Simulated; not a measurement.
# What other settings do to the phonons of Pb(111) slab, 3 layers

Which inputs matter for the phonons of Pb(111) slab, 3 layers, and which break the run?

Method: DFT LDA, scalar-relativistic, plane waves, PAW; PAW set soft_1.

## (1) Starting point

The cell holds 3 atoms: 3 Pb. Cell: a = 3.371 Å, b = 3.371 Å, c = 35.232 Å, α = 90.0°, β = 90.0°, γ = 120.0°. It derives from Pb. Vacuum lies along c.

## (2) Linear response at the zone centre

The cell comes from relaxations at this level that are not shown. The zone centre comes first: it holds the modes that light can see, as far as symmetry allows. No field response is asked, since the mesh shows no gap.

input.yaml reads:

```yaml
crystal:
  lattice:
    - [3.3711866045, 0.0, 0.0]
    - [-1.6855933022, 2.9195332404, 0.0]
    - [0.0, 0.0, 35.2315174529]
  atoms:
    - { symbol: Pb, position: [0.0, 0.0, 0.186084142] }
    - { symbol: Pb, position: [0.3333333333, 0.6666666667, 0.2656111822] }
    - { symbol: Pb, position: [0.6666666667, 0.3333333333, 0.3451382223] }
  periodic: [true, true, false]
kpoints:
  mp_grid: { grid: [15, 15, 1] }
hamiltonian:
  xc: lda
  pseudopotentials: { kind: paw, paw: { folder: soft_1 }, xc_functional: pbe }
scf:
  occupations: { method: methfessel_paxton, width: 0.2 }
output:
  eigenvalues: true
phonons:
  method: dfpt
```

The run is started by

```
dft run input.yaml --threads 4 --pin off --max-ram 16384MiB --backend cpu --events-out ev --progress --plain --runs-dir out
```

Numbers of over 12 decimals in the logs are rounded to 6 here.

The log of the run:

```text
Warning: crystal.symmetry: narrowed to the stabiliser of the run's FFT grids — unitary ops 12 → 6. A phonons.method: dfpt run fills in the rows of the dynamical matrix that it does not solve by its symmetry operations, which is exact only for operations that map its FFT grids onto themselves: filled in by any other, the frequencies could depend on the order in which like atoms are typed, or, by more than the grids' own error, on where the crystal sits among the grids' points. Excluded: 6 operations. The run can therefore solve more perturbations, solve them on more k-points, or both, and cost more. [rest of the remark cut]
Engine: dft, aarch64-unknown-linux-gnu
Pseudopotentials: kind: paw
Pseudopotential: Pb, paw, valence charge 14, recommended cutoff 420 eV (normal), soft_1/Pb.paw
Functional definition: SPW92
  exchange = slater_x
  correlation = pw_c
Crystal: 3 atoms, lattice volume = 346.759 Å³
Basis set: ecut = 420 eV, 6837 PW (Γ), exchange–correlation on 48×48×480 points (8 copies of the dense FFT grid, shifted against one another)
Bands: 26, of which v1, the nominal top of the filled ones, is band 21 counted from 1 (20 counted from 0)
Symmetry: 12 space group operations
k-points: 64 of 225 (irreducible under 2 space group operations, time reversal used)
Non-local potential: Pb, projectors of the file, l = 0: 2, l = 1: 2, l = 2: 2, l = 3: 1
PAW form: soft (Blöchl's): semilocal exchange-correlation on the pseudo side does not see the compensation charge
PAW frozen core: Pb, regenerated for the run's functional, and the local potential with it (the file was generated under x = pbe(κ = 0.804, μ = 0.219515), c = pbe(β = 0.066725))
PAW one-centre angular grid: Pb, 590 points (default); XC on 64 Gauss nodes
Initial density: superposition of atomic densities (neutral atoms: chi_scale 0, normalization atom)
Initial wavefunctions: pseudopotential atomic-orbital guess
Functional: x = slater, c = lda
iter 1 solved again at ethr=1.52e-3 eV; its pass at ethr=3.10e-3 eV (dr2=6.40e-1 eV) is discarded
SCF iter   1: F=—  HF=-34811.986079 eV  |F-HF|=—  |Δ(HF+E_count)|=         —  Δρ=5.91e-3  dr2=6.77e-1  ethr=1.52e-3  ⟨swp⟩=1.1  Hψ=14869  notcnv=0
preconditioner: auto → LDOS  [metal: Δε(μ)=0.008 eV  Ē_g=16.029 eV  σ=0.200 eV  W_gap=0.03  n_scr=20 (ndim 8)  ℏωp=12.9 eV  f_vac=0.702  D(μ)=2.91/eV (n_scr^D=12)  β→1.0]
SCF iter   2: F=—  HF=-34811.878109 eV  |F-HF|=—  |Δ(HF+E_count)|=   1.08e-1  S|Δr|=    0.00e0  Δρ=4.36e-3  dr2=8.74e-2  ethr=1.52e-3  ⟨swp⟩=2.7  Hψ=3630  notcnv=0  defer=8
SCF iter   3: F=—  HF=-34811.853382 eV  |F-HF|=—  |Δ(HF+E_count)|=   2.47e-2  S|Δr|=    0.00e0  Δρ=1.97e-3  dr2=4.69e-2  ethr=2.08e-4  ⟨swp⟩=3.1  Hψ=4679  notcnv=0  defer=11
SCF iter   4: F=—  HF=-34811.843413 eV  |F-HF|=—  |Δ(HF+E_count)|=   9.97e-3  S|Δr|=    0.00e0  Δρ=3.58e-4  dr2=1.14e-3  ethr=1.12e-4  ⟨swp⟩=3.0  Hψ=3432  notcnv=0  defer=11
SCF iter   5: F=—  HF=-34811.843085 eV  |F-HF|=—  |Δ(HF+E_count)|=   3.28e-4  S|Δr|=    0.00e0  Δρ=1.68e-4  dr2=4.04e-4  ethr=2.72e-6  ⟨swp⟩=3.8  Hψ=4611  notcnv=0  defer=11
SCF iter   6: F=—  HF=-34811.843019 eV  |F-HF|=—  |Δ(HF+E_count)|=   6.64e-5  S|Δr|=    0.00e0  Δρ=4.75e-5  dr2=1.18e-5  ethr=9.63e-7  ⟨swp⟩=3.2  Hψ=3329  notcnv=0  defer=11
SCF iter   7: F=—  HF=-34811.843019 eV  |F-HF|=—  |Δ(HF+E_count)|=   4.96e-7  S|Δr|=    0.00e0  Δρ=1.33e-5  dr2=7.88e-7  ethr=2.81e-8  ⟨swp⟩=3.3  Hψ=4131  notcnv=0  defer=11
SCF iter   8: F=—  HF=-34811.842976 eV  |F-HF|=—  |Δ(HF+E_count)|=   4.30e-5  S|Δr|=    0.00e0  Δρ=2.84e-6  dr2=2.05e-8  ethr=1.88e-9  ⟨swp⟩=3.3  Hψ=4211  notcnv=0  defer=11
SCF iter   9: F=—  HF=-34811.842976 eV  |F-HF|=—  |Δ(HF+E_count)|=   4.43e-9  S|Δr|=    0.00e0  Δρ=6.63e-7  dr2=2.36e-9  ethr=4.89e-11  ⟨swp⟩=3.1  Hψ=4085  notcnv=0  defer=11
SCF iter  10: F=—  HF=-34811.842976 eV  |F-HF|=—  |Δ(HF+E_count)|=   7.47e-9  S|Δr|=    0.00e0  Δρ=1.42e-7  dr2=1.12e-10  ethr=5.62e-12  ⟨swp⟩=3.0  Hψ=3661  notcnv=0  defer=11
SCF iter  11: F=-34811.842976 eV  HF=-34811.842976 eV  |F-HF|=7.28e-12  |Δ(HF+E_count)|=   1.60e-9  S|Δr|=    0.00e0  Δρ=2.48e-8  dr2=3.46e-12  ethr=1.00e-12  ⟨swp⟩=17.6  Hψ=15551  notcnv=0
SCF 1 converged in 11 iterations: F = -34811.842976 eV  dr2 = 3.46e-12
  greatest PAW one-centre occupation: 0.979 electrons in one spin orbital (limit 2), on the Pb atom at site 2 (counted from 0), in its partial waves of l = 2
DFPT response loops at Γ: preconditioner auto → none (partly filled bands, converged f_vac=0.709); β = 0.50; Broyden in place of MSR1
SCF converged after 11 iterations
Stability not checked: this state was not tested for a lower state beside it, because cold or Methfessel-Paxton smearing, or corrected tetrahedra, fill the levels in a way that the test cannot read (fill_not_monotonic; see scf.lower_state_search)
Free energy (F): -34811.842976 eV
Harris-Foulkes:  -34811.842976 eV  (|F-HF|=7.28e-12)
Internal energy: -34811.834843 eV  (E = F + TS)
E sigma→0 (E₀):  -34811.840943 eV
Entropy (-TS):   -0.008133 eV (-2.711 meV/atom)
Fermi energy:    -4.313711 eV
--- Per-component energies (eV) ---
  E_band       = -747.727799
  E_kinetic    = 883.179956
  E_local      = -101989.052922  (includes V_loc(G=0)·N_el)
  E_nonlocal   = 927.943415
  E_hartree    = 50331.813233
  E_xc         = -613.717200
  E_vxc        = -417.368020  (∫ρ·V_xc dr)
  E_paw        = -30268.495545  (= ΣΔE_a)
  E_vpaw       = -816.056585  (= ΣTr[D̂ρ^β])
  E_aug_tail   = -0.000025  (compensation charges beyond the density's cutoff)
  E_ewald      = 45916.727116
  E_core_change = -0.232872  (= ΣΔE_core)
  E_smearing   = -0.008133  (= −TS)
  E_closure    = -0.000000  (closes the sum)
  Σ components = -34811.842976   (vs F -34811.842976, Δ=0.00e0)
--- Band table (eV; the first three rows and the last of 64) ---
  k-point 0: bands = [... 17 lower, -13.5118, -7.7775, -4.9861, -1.8943 (-1.8943°), -0.4533 (-0.4613°), 0.1236 (-0.0107°?), 0.7437, 1.1741, ... 1 higher]
  k-point 1: bands = [... 17 lower, -13.4402, -7.6836, -4.9115, -1.8334 (-1.8334°), -0.3789 (-0.3866°), 0.1928 (0.0650°?), 0.8179, 1.2285, ... 1 higher]
  k-point 2: bands = [... 17 lower, -13.2254, -7.4062, -4.6977, -1.6914, -0.4991 (-0.4993°), -0.1300 (-0.1376°), 0.2980, 0.6187, ... 1 higher]
  k-point 63: bands = [... 17 lower, -11.2331, -6.4374, -5.9831, -5.2078, -4.7430, -3.2503, -2.8307, -2.2840, ... 1 higher]
  ° read free of the cell's end (the report's vacuum.weakly_bound_levels)
  °? not known for the slab's own: over its row's bound_up_to_ev there, or no deeper under its free states than its continued_xc_part_ev in size
--- Phonons (Γ-DFPT): 6 representative perturbations + reference, on 64 of 225 k-points (Σ response iterations 25) ---
  ASR residual: 1.247e-4 → 0.000e0 eV/Å²; symmetrization residual: 1.055e-4 eV/Å²
  The last average, over the group as it would stand without the narrowing to the FFT grids, took up to 3.117e-5 eV/Å² of the zone centre's force constants
  ASR residual per site (eV/Å²): 1.25e-4 7.55e-5 6.17e-5
  Γ frequencies (cm⁻¹): 0.00 0.00 0.00 19.26 19.26 33.36 33.36 52.03 72.92
  non-analytic LO–TO correction: not included (Born effective charges unavailable; polar crystals: no LO–TO splitting at Γ)
```

Run time: 2 min. Hardware: 4 threads of Arm Neoverse V1, shared host; peak memory 1.9 GiB.

This step gave:

```yaml
gap_on_the_k_mesh: 0 eV
sum_rule_residual_before_enforcement: 1.25e-4 eV/Å²
point_group: -3m
area_per_atom: 3.281 Å²
highest_optical_mode_at_the_zone_centre_no_lo_to_term: 72.92 cm⁻¹
lowest_optical_zone_centre_mode: 19.26 cm⁻¹
```

Patterns of degenerate modes are one choice out of their space. Modes at Γ:

```tsv
mode	frequency (cm⁻¹)	symmetry
1	0.0	acoustic
2	0.0	acoustic
3	0.0	acoustic
4	19.3	Eg
5	19.3	Eg
6	33.4	Eu
7	33.4	Eu
8	52.0	A1g
9	72.9	A2u
```

Displacements in mode 4 (19.3 cm⁻¹), the largest set to 1:
```
Pb1  1.00  0.00  0.00
Pb2  0.00  0.00  0.00
Pb3 -1.00  0.00  0.00
```

Displacements in mode 7 (33.4 cm⁻¹), the largest set to 1:
```
Pb1 -0.50 -0.17  0.00
Pb2  1.00  0.34  0.00
Pb3 -0.50 -0.17  0.00
```

Before it was imposed, the acoustic sum rule was missed by 1.2e-4 eV/Å². Small misses are needed for a sound result but don't prove that mesh and cutoff are converged. The lowest optical mode is real, 19.3 cm⁻¹.

## (3) Phonons on a q mesh

Stability and thermal properties need the whole zone. Linear response on a 3×3×1 q mesh gives force constants as far as a supercell of that size would.

input.yaml, as its differences from that of step 2:

```diff
@@ -21 +21,10 @@
   method: dfpt
+  qmesh: [3, 3, 1]
+  temperatures: { t_max: 1000, t_step: 50 }
+  qpath:
+    path:
+      - [0.0, 0.0, 0.0]
+      - [0.5, 0.0, 0.0]
+      - [0.33333333, 0.33333333, 0.0]
+      - [0.0, 0.0, 0.0]
+    npoints: 10
```

The log of the run:

```text
[...]
Crystal: 3 atoms, lattice volume = 346.759 Å³
Basis set: ecut = 420 eV, 6837 PW (Γ), exchange–correlation on 48×48×480 points (8 copies of the dense FFT grid, shifted against one another)
Bands: 26, of which v1, the nominal top of the filled ones, is band 21 counted from 1 (20 counted from 0)
Symmetry: 12 space group operations
k-points: 27 of 225 (irreducible under 6 space group operations, time reversal used)
[...]
SCF iter  11: F=-34811.842976 eV  HF=-34811.842976 eV  |F-HF|=2.91e-11  |Δ(HF+E_count)|=   1.01e-9  S|Δr|=    0.00e0  Δρ=2.29e-8  dr2=2.90e-12  ethr=1.00e-12  ⟨swp⟩=16.0  Hψ=6900  notcnv=0
SCF 1 converged in 11 iterations: F = -34811.842976 eV  dr2 = 2.90e-12
[...]
phonons: the bands overlap, so this run is a metal and interpolates without the dipole-dipole term. If the crystal is really an insulator or semiconductor, its LO-TO splitting is missing
NSCF: frozen V_eff on 27 k-points
[...]
DFPT response loops at q = (0, 0, 0) (fractional): preconditioner auto → none (partly filled bands, converged f_vac=0.709); β = 0.50; Broyden in place of MSR1
[...]
SCF converged after 11 iterations
[...]
Free energy (F): -34811.842976 eV
[...]
Internal energy: -34811.834843 eV  (E = F + TS)
E sigma→0 (E₀):  -34811.840943 eV
Entropy (-TS):   -0.008133 eV (-2.711 meV/atom)
Fermi energy:    -4.313710 eV
[...]
--- Band table (eV; the first three rows and the last of 27) ---
  k-point 0: bands = [... 17 lower, -13.5118, -7.7775, -4.9861, -1.8943 (-1.8943°), -0.4533 (-0.4613°), 0.1236 (-0.0107°?), 0.7437, 1.1741, ... 1 higher]
  k-point 1: bands = [... 17 lower, -13.4402, -7.6836, -4.9115, -1.8334 (-1.8334°), -0.3789 (-0.3866°), 0.1928 (0.0650°?), 0.8178, 1.2285, ... 1 higher]
  k-point 2: bands = [... 17 lower, -13.2254, -7.4062, -4.6977, -1.6914, -0.4991 (-0.4993°), -0.1300 (-0.1376°), 0.2980, 0.6187, ... 1 higher]
  k-point 26: bands = [... 17 lower, -11.1944, -6.5607, -6.5607, -6.4001, -5.1556, -4.9599, -4.9599, -1.5803, ... 1 higher]
  ° read free of the cell's end (the report's vacuum.weakly_bound_levels)
[...]
--- Phonons (Γ-DFPT): 6 representative perturbations + reference (Σ response iterations 28) ---
  ASR residual: 6.162e-5 → 0.000e0 eV/Å²; symmetrization residual: 9.499e-5 eV/Å²
[...]
ASR residual per site (eV/Å²): 6.16e-5 5.92e-5 5.68e-5
  Γ frequencies (cm⁻¹): 0.00 0.00 0.00 19.26 19.26 33.36 33.36 52.03 72.92
--- Phonons (arbitrary-q DFPT): 3 irreducible q on the 3×3×1 mesh ---
  q = [0.0000, 0.0000, 0.0000] (star 1, of the zone-centre solve; hermiticity 7.03e-5, symmetrization 4.24e-11, taken by the last average 1.53e-5): -0.00 -0.00 0.00 19.26 19.26 33.36 33.36 52.03 72.92
  q = [0.0000, 0.3333, 0.0000] (star 6, 9 solved perturbations on 120 of 225 k-point pairs; hermiticity 2.17e-5, symmetrization 2.98e-9, taken by the last average 7.83e-6): 17.07 30.51 33.07 39.41 45.65 53.34 68.14 77.81 86.09
  q = [0.3333, 0.3333, 0.0000] (star 2, 6 solved perturbations in 498 linear systems a pass and spin channel, the states on 120 of 225 k-point pairs; hermiticity 4.52e-6, symmetrization 1.70e-6, taken by the last average 8.33e-6): 34.62 34.62 49.51 64.75 64.75 69.15 72.75 81.94 81.94
  sum rule: each row above includes the acoustic sum rule's correction from the zone centre's row sums; it moved no ω² by more than (0.28 cm⁻¹)²
  mesh force constants: q→R imaginary residual 0.00e0; ASR residual 6.162e-5 → 0.000e0 eV/Å²; symmetrization residual 2.665e-15 eV/Å²
  interpolated dispersion: 31 rows × 9 modes
  density of states and harmonic sums: on the 21×21×1 q-mesh, interpolated from the force constants of a 3×3×1 supercell (no non-analytic term)
  largest difference from the sums on the solved wave vectors: F 1.26e-1 eV, S 1.54e-4 and C_V 2.81e-5 eV/K
  zero-point energy: 0.028084 eV/cell   skipped modes (ω ≤ 0): 3   left out of the sums: 7.56e-4 of the cell's modes: C_V's classical limit lies that fraction below 3 k_B per atom; for a crystal, a wire or a layer, F and S can be off by more, and a phonons.interpolated_qmesh denser along its periods is the remedy for the sampling
```

It took 8.6 min on 4 threads; peak memory 2.6 GiB; 34 min of CPU time.

This step gave:

| Property | Result |
| --- | --- |
| sum-rule residual before enforcement | 6.16e-5 eV/Å² |
| lowest frequency on the path | 0 cm⁻¹ |
| highest frequency on the path or at a solved wavevector | 97.3 cm⁻¹ |
| mean frequency | 50.4 cm⁻¹ |
| lowest mode on the q mesh (acoustic modes at Γ apart) | 17.07 cm⁻¹ |
| zero-point energy per atom | 9.36 meV |
| heat capacity at 300 K | 24.78 J/(mol atoms K) |
| vibrational entropy at 300 K | 63.82 J/(mol atoms K) |

Frequencies (cm⁻¹) solved at each irreducible wavevector; negative means imaginary. Frequencies by wavevector, by row:

```tsv
q in reciprocal lattice units	star	mode 1	mode 2	mode 3	mode 4	mode 5	mode 6	mode 7	mode 8	mode 9
0 0 0	1	0	0	0	19.3	19.3	33.4	33.4	52	72.9
0 0.3333 0	6	17.1	30.5	33.1	39.4	45.6	53.3	68.1	77.8	86.1
0.3333 0.3333 0	2	34.6	34.6	49.5	64.8	64.8	69.2	72.8	81.9	81.9
```

Symmetry leaves 3 wavevectors to solve. The lowest mode among them, the acoustic zeros apart, lies at q = (0, 0.333, 0) and is real, 17.1 cm⁻¹.

(Continued in part 2 of 2.)

[Logs are printed without paths, hosts, clocks, repeated set-up lines and the standing remarks that a program may print on its own settings, such as how far it seeks lower states.]

[Hosts, paths, dates, database ids (printed as entryN), source tags and the programs' standing remarks are cut or masked in the printed files.]
